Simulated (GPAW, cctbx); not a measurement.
## CaO under hydrostatic strain (PBE): the mean inner potential

Strain changes the phase that electron holography measures. Question: does V₀ of CaO scale with the atom density n, as it must for free atoms?

CaO (Fm-3m, 8 atoms in the cube) is run at 7 fixed lattice constants; settings at the smallest: PBE, 600 eV, 8×8×8 k-points, Fermi–Dirac width 0.02 eV. All densities: GPAW, PBE, all-electron density rebuilt from PAW, static atoms, no spin–orbit coupling; “free” means superposed spherical PBE atoms. V₀ of the crystal comes from an unrelaxed slab of 16 atoms, normal [001] (PBE, 500 eV, 4×4×1 k-points, Fermi–Dirac width 0.02 eV).

```
 a (Å)  n (atoms per 100 Å³)  V₀ free (V)  V₀ crystal (V)
4.6368                 8.025        21.88           13.72
4.7720                 7.362        20.07           12.63
4.8300                 7.100        19.36           12.21
4.8928                 6.830        18.62           11.77
4.9556                 6.574        17.92           11.37
5.0232                 6.312        17.21           10.93
```

**Problem.** Fit V₀ of the crystal against n and predict it at a = 4.7092 Å.

Take x = n − 7.1. Least squares by hand for V₀ = A + B·x, n = 6: Σx = -0.3970, Σy = 72.630, Σx² = 1.89479, Σxy = -1.771. B = (nΣxy − ΣxΣy)/(nΣx² − (Σx)²) = 1.624, A = (Σy − BΣx)/n = 12.212. Residuals: +0.01, -0.01, 0.00, 0.00, +0.01, 0.00 V.

At x = 0.560 the line gives 13.12 V.

The withheld run gives 13.10 V: the line misses by +0.02 V, on a range of 2.78 V across the series. Its full row: a (Å) 4.7092, n (atoms per 100 Å³) 7.660, V₀ free (V) 20.89, V₀ crystal (V) 13.10.

Free atoms give V₀ ∝ n exactly (2.727 V per unit of n). The crystal follows n^0.94, close to proportion. Bonding and surfaces lower V₀ by 36 % at the largest cell and 37 % at the smallest. The slab's surface dipoles are part of these values.

Wall times in the study that this comes from, which may hold more runs than are used here (CaO), on shared hosts:

| program | run | level | atoms | k-mesh | cutoff | hardware | runs | wall time |
| --- | --- | --- | --- | --- | --- | --- | --- | --- |
| GPAW | SCF and density | PBE | 2 | 8×8×8 | 600 eV | 4 MPI ranks of Arm Neoverse V2 | 7 | 4.6 to 5.3 s each |
| cctbx | structure factors | – | – | – | – | 1 thread of Arm Neoverse V2 | 7 | 0.24 to 0.3 s each |
| GPAW | slab of the crystal | PBE | – | 4×4×1 | 500 eV | 4 MPI ranks of Arm Neoverse V2 | 7 | 38 to 52 s each |

Each time is that of one step. Some steps read the files of earlier runs, which need not all be listed here.

[Logs are printed without paths, hosts, clocks, repeated set-up lines and the standing remarks that a program may print on its own settings, such as how far it seeks lower states.]
